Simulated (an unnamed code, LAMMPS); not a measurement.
# Glassy 68SiO2-15Al2O3-10K2O-8MnO (mol %) (129 atoms): cheaper and dearer calculations compared, part 2 of 2

Aim: see how far forces, energy, pressure and gap of glassy 68SiO2-15Al2O3-10K2O-8MnO (mol %) (129 atoms) move when the settings change, and what each change costs. A setting counts as converged where the r.m.s. difference of forces stays under 1 % of the r.m.s. force.

unnamed code; Kohn-Sham DFT, PBE, PAW (set soft_2), plane waves.

The cell: 27 Si, 12 Al, 8 K, 3 Mn and 79 O. The quench rate of 50 K/ps is many orders above laboratory rates. The network of bonds at the start is that of the classical potential that made the cell. Without a Hubbard term or exact exchange, open shells on Mn are likely too delocalised. Only the Γ point is sampled, in a cell whose shortest periodic width is 12 Å.

So far. Step 6 (Cutoff 300 eV): Forces differ from the reference by 27 meV/Å r.m.s., 1.9 % of their size, over a tolerance of 1 %; the energy by +284 meV/atom, the pressure by +0.079 GPa and the gap by +0.0055 eV. The setting is coarser than the default on purpose. Step 7 (Functional PBEsol): Forces differ from the reference by 53 meV/Å r.m.s., 3.7 % of their size; the pressure by -2.8 GPa and the gap by +0.012 eV.

### Step 9. What the reference run shows (continued)

Spin density in the bc plane at fractional x = 0.237, with atoms of Si and Al and K and Mn and O within 0.2 Å of it.

Ten even steps from '0' (-6.0 e/Å³) to '9' (0.0 e/Å³), each cell a mean:
```
9999999999999999999999999999999999
9999999999999999999999999999999999
9999999999999999999999999999999999
9999999999999999999999999999999999
9999999999999999999999999999999999
9999999999999999999999999999999999
9999999999999999999999999999999999
9999999999999999999999999999999999
9999999999999999999999999999999999
9999999999999999999999976899999999
9999999999999999999999840599999999
9999999999999999999999986899999999
9999999999999999999999999999999999
9999999999999999999999999999999999
9999999999999999999999999999999999
9999999999999999999999999999999999
9999999999999999999999999999999999
9999999999999999999999999999999999
9999999999999999999999999999999999
9999999999999999999999999999999999
9999999999999999999999999999999999
9999999999999999999999999999999999
9999999999999999999999999999999999
9999999999999999999999999999999999
```
Columns run along b (12.1 Å), rows up along c (12.1 Å). Atoms in or near the plane, at fractional coordinates: Si at (0.87, 0.09), Al at (0.21, 0.88), K at (0.47, 0.12), Mn at (0.71, 0.55), O at (0.76, 0.84), O at (0.74, 0.05), O at (0.89, 0.21), O at (0.06, 0.58).

Valence density in the bc plane at fractional x = 0.237, with atoms of Si and Al and K and Mn and O within 0.2 Å of it. It is the smooth field of the valence electrons, not physical close to the nuclei.

Ten steps, logarithmic in the rise over the least value, from '0' (0 e/Å³) to '9' (19 e/Å³), each cell a mean:
```
0000110001122210112322123321000000
0000110012355311135643112221000000
0000000002355321245643224554200000
0000011101222211123321125775311110
0000122211000000000000014664311111
0000123321000000000000001222211221
0000123210000000000000000001222210
0111112211000000000000000012333210
2444211233210000000000012112443111
4676422345420000000001367632222112
4665311244310000001112589841111012
2232100111100000023443367631121101
0000000000000000135764222112454210
0000001100122211124543100014665310
0000011111234321111211001123453200
0000011111123321000000122222221100
0000001000111100000000123321122100
0000000122210000000000122222345421
0000001245531001110000001112367741
0000001367642134542000000001356631
0000000245421256653100001111233310
0000000011111246653100124543201111
0000000000000123331000147764211221
0000000000000000000001236653211211
```
Columns run along b (12.1 Å), rows up along c (12.1 Å). Atoms in or near the plane, at fractional coordinates: Si at (0.87, 0.09), Al at (0.21, 0.88), K at (0.47, 0.12), Mn at (0.71, 0.55), O at (0.76, 0.84), O at (0.74, 0.05), O at (0.89, 0.21), O at (0.06, 0.58).

Mean Löwdin charges: Al +1.33, K +0.90, Mn +1.30, O -0.84, Si +1.75 e (they miss 1.1 % of the electrons, so they add up to more than the cell's charge). The cell holds a total moment of -15.0 μB; no search proves this magnetic order the lowest. The largest share in the top eV of filled states is O p (75 % of the projected weight), and in the lowest eV of empty states Mn d (81 % of the projected weight).

### Step 10. Local order

These statistics describe the geometry on which the runs were made.

Density 2.66 g/cm³, 13.68 Å³ an atom.

Pair distribution functions g(r), in bins of 0.2 Å:

```
r (Å)  total   O-O  O-Si  O-Al   O-K  O-Mn  Si-Si
 1.50   1.80  0.00  6.90  0.30  0.00  0.00   0.00
 1.70   2.79  0.00  6.87  9.00  0.00  0.00   0.00
 1.90   0.29  0.00  0.00  2.38  0.00  0.76   0.00
 2.10   0.10  0.00  0.00  0.00  0.00  3.34   0.00
 2.30   0.06  0.04  0.00  0.00  0.00  1.72   0.00
 2.50   0.93  2.42  0.00  0.00  0.35  0.00   0.00
 2.70   1.56  3.65  0.00  0.00  1.81  2.03   0.00
 2.90   0.90  1.35  0.12  0.17  1.99  0.35   2.05
 3.10   0.98  0.75  0.31  0.54  1.40  0.62   4.51
 3.30   0.86  0.64  0.63  0.66  1.73  0.00   0.72
 3.50   0.90  0.59  0.89  1.10  1.02  0.72   0.00
 3.70   1.17  0.69  1.75  1.56  1.54  0.83   0.00
 3.90   1.03  0.65  1.79  1.31  0.66  1.17   0.13
 4.10   1.13  0.59  1.81  1.67  0.60  0.88   1.26
 4.30   1.16  0.86  1.38  1.97  1.38  1.45   0.94
 4.50   0.94  0.89  0.98  1.00  0.65  1.61   1.14
 4.70   0.90  1.07  0.54  0.77  1.06  1.60   1.58
 4.90   1.15  1.60  0.69  0.46  1.62  1.13   1.28
 5.10   0.98  1.39  0.65  0.48  1.29  0.92   0.74
 5.30   0.99  1.24  0.76  0.87  0.96  0.53   1.23
 5.50   0.88  0.95  0.79  0.83  0.87  0.39   1.02
 5.70   0.94  0.90  1.02  0.97  0.76  0.82   0.77
 5.90   0.98  0.84  1.05  1.13  1.11  0.94   0.78
```

A closer look about K45, picked at random: 13 atoms, nearest first, numbered in the order of the input, with positions taken from that point.

```
atom      x      y      z  distance (Å)  Löwdin charge (e)  moment (μB)     Fx     Fy  Fz (eV/Å)
 K45   0.00   0.00   0.00          0.00               0.92         0.00  -0.45  -0.05       0.05
O108  -1.78  -2.20  -0.48          2.87              -0.83        -0.01  -0.10   1.38      -0.65
O103   0.50   2.83   0.07          2.88              -0.86         0.00  -1.52  -0.87      -0.20
 O93   0.72  -2.77  -0.66          2.94              -0.84         0.00   3.60   1.67       0.69
 O75   2.88  -0.79  -0.17          2.99              -0.88        -0.01  -1.35  -1.12       1.15
 O69  -2.13   2.11   1.04          3.17              -0.87         0.00   3.13   0.91      -0.41
O118   2.78   1.74  -0.21          3.29              -0.81         0.00  -2.03   2.19       1.16
 O90  -3.19  -0.19   0.78          3.29              -0.79         0.00  -0.15  -0.88      -0.81
 K43   2.24   0.69   2.41          3.36               0.88         0.00   0.06   0.23       0.43
Al33  -1.23   3.15  -0.01          3.38               1.35         0.00   0.27   0.20       0.08
 Si5  -2.92  -1.76   0.64          3.46               1.75         0.00   4.02   0.30       2.76
 Si3  -0.70  -3.31  -0.94          3.52               1.76         0.00  -1.41  -0.67       0.79
Al32   2.48  -2.45  -0.49          3.52               1.35         0.00  -1.10  -1.49      -0.91
```

### Step 11. Outcome

```yaml
free_energy_per_atom: -717.6392 eV/atom
pressure: 7.356 GPa
r_m_s_force_component: 1.455 eV/Å
spacing_of_highest_filled_and_lowest_empty_level: 1.784 eV
wall_time_of_the_5_dft_runs: 44 min
```

**Reading.** No finished run tests a higher cutoff or a denser k-mesh on its own, so convergence there is open. Of the numerical variants, cutoff 300 eV (1.9 %) and cutoff 250 eV (9.3 %) lie over 1 %. Among the changes of functional, dispersion, potentials or spin set against this reference, functional PBEsol moves the forces most, by 53 meV/Å r.m.s. (3.7 %).

Between filled and empty levels lie 1.78 eV (at Γ alone); a semilocal functional tends to put such gaps too low. In a disordered cell it changes from sample to sample, and tail or defect levels can set it. The cell holds a total moment of -15.0 μB; no search proves this magnetic order the lowest.

**Limits.** The force components of 1.5 eV/Å r.m.s. hold both thermal displacement and the mismatch between the potential that made the cell and DFT. The run was spin polarised, started with 3 parallel moments, ending at -15.0 μB in the cell; that starting order needn't be the real material's, and it bears on forces, charges and levels. With open d shells in the cell, the gap can be one between d levels of these ions, not the gap of the host. The pressure of 7.4 GPa is that of one thermal frame, in which the classical model's bond lengths enter as well as the volume, without the kinetic term.

Measured cost of this study's runs, whether or not they are used above (K8Mn3Al12Si27O79, 129 atoms):

| program | run | level | k-mesh | cutoff | hardware | wall time |
| --- | --- | --- | --- | --- | --- | --- |
| unnamed code | SCF and DOS | PBE, spin-polarised | 1×1×1 | 420 eV | 4 threads of Arm Neoverse N1, shared host | 8.8 min |
| unnamed code | SCF and DOS | – | 1×1×1 | 420 eV | 4 threads of Arm Neoverse N1, overloaded host | 15 min |
| unnamed code | SCF and DOS (altered settings) | PBE, spin-polarised | 1×1×1 | 250 eV | 4 threads of Arm Neoverse N1, overloaded host | 7.1 min |
| unnamed code | SCF and DOS (altered settings) | PBE, spin-polarised | 1×1×1 | 300 eV | 4 threads of Arm Neoverse N1, overloaded host | 7.2 min |
| unnamed code | SCF and DOS | PBEsol, spin-polarised | 1×1×1 | 420 eV | 4 threads of Arm Neoverse N1, shared host | 6.1 min |

[Logs are printed without paths, hosts, clocks, repeated set-up lines and the standing remarks that a program may print on its own settings, such as how far it seeks lower states.]

[Hosts, paths, dates, database ids (printed as entryN), source tags and the programs' standing remarks are cut or masked in the printed files.]
